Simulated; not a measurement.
Entries from a set of simulations; values are calculated unless marked as measured.

```json
{"subject": "λ, α²F and ρ(T) of Pd(100) film of 4 layers", "lattice_ang": [[2.71, -0.0, 0.0], [-0.0, 2.71, 0.0], [0.0, 0.0, 35.47]], "atoms": [["Pd", 1.0, 0.0, 0.1515], ["Pd", 0.5, 0.5, 0.2085], ["Pd", 0.0, 1.0, 0.2661], ["Pd", 0.5, 0.5, 0.3231]], "method": "DFT PBE, scalar-relativistic, plane waves, PAW", "program": "unnamed code", "settings_of_one_run": "cutoff 420 eV, 12×12×1 k-mesh, Methfessel-Paxton occupations, smearing width 0.2 eV, 16×16×1 scattering mesh, 3×3×1 q-mesh", "cost": "7 runs, 34 min in all on 4 threads of Arm Neoverse V1, shared host (the runs of this entry)", "notes": "Values taken over the cell’s volume include its vacuum. The program’s warnings: symmetry narrowed by fft grid. The resistivity is not converged: the component that moves most changes by 26 % between the two finest meshes at 300 K. The structure is a hand-built model. In the run quoted no mode is imaginary at the wavevectors of the 3×3×1 mesh; another run of the session found or stopped at an imaginary mode. A coarser run stopped at an imaginary mode, so the soft modes hang on the meshes. Only scattering by harmonic phonons counts; impurities, grain boundaries and thermal expansion are left out. The structure was built by hand as an ordered model, and its stability against other phases was not tested.", "results": {"run": "PBE, q 3×3×1, k 12×12×1, scattering 16×16×1", "coupling_constant_lambda": "0.453", "log_mean_phonon_energy_omega_log": "9.36 meV", "states_at_the_fermi_level": "4.64 states/eV/spin/cell", "sheet_resistance_at_300_k": "194 Ω per square", "change_between_its_two_finest_scattering_meshes": "λ 15 %, resistivity at 300 K 26 %", "time_of_that_run": "16 min"}}
```

[Logs are printed without paths, hosts, clocks, repeated set-up lines and the standing remarks that a program may print on its own settings, such as how far it seeks lower states.]

[Hosts, paths, dates, database ids (printed as entryN), source tags and the programs' standing remarks are cut or masked in the printed files.]
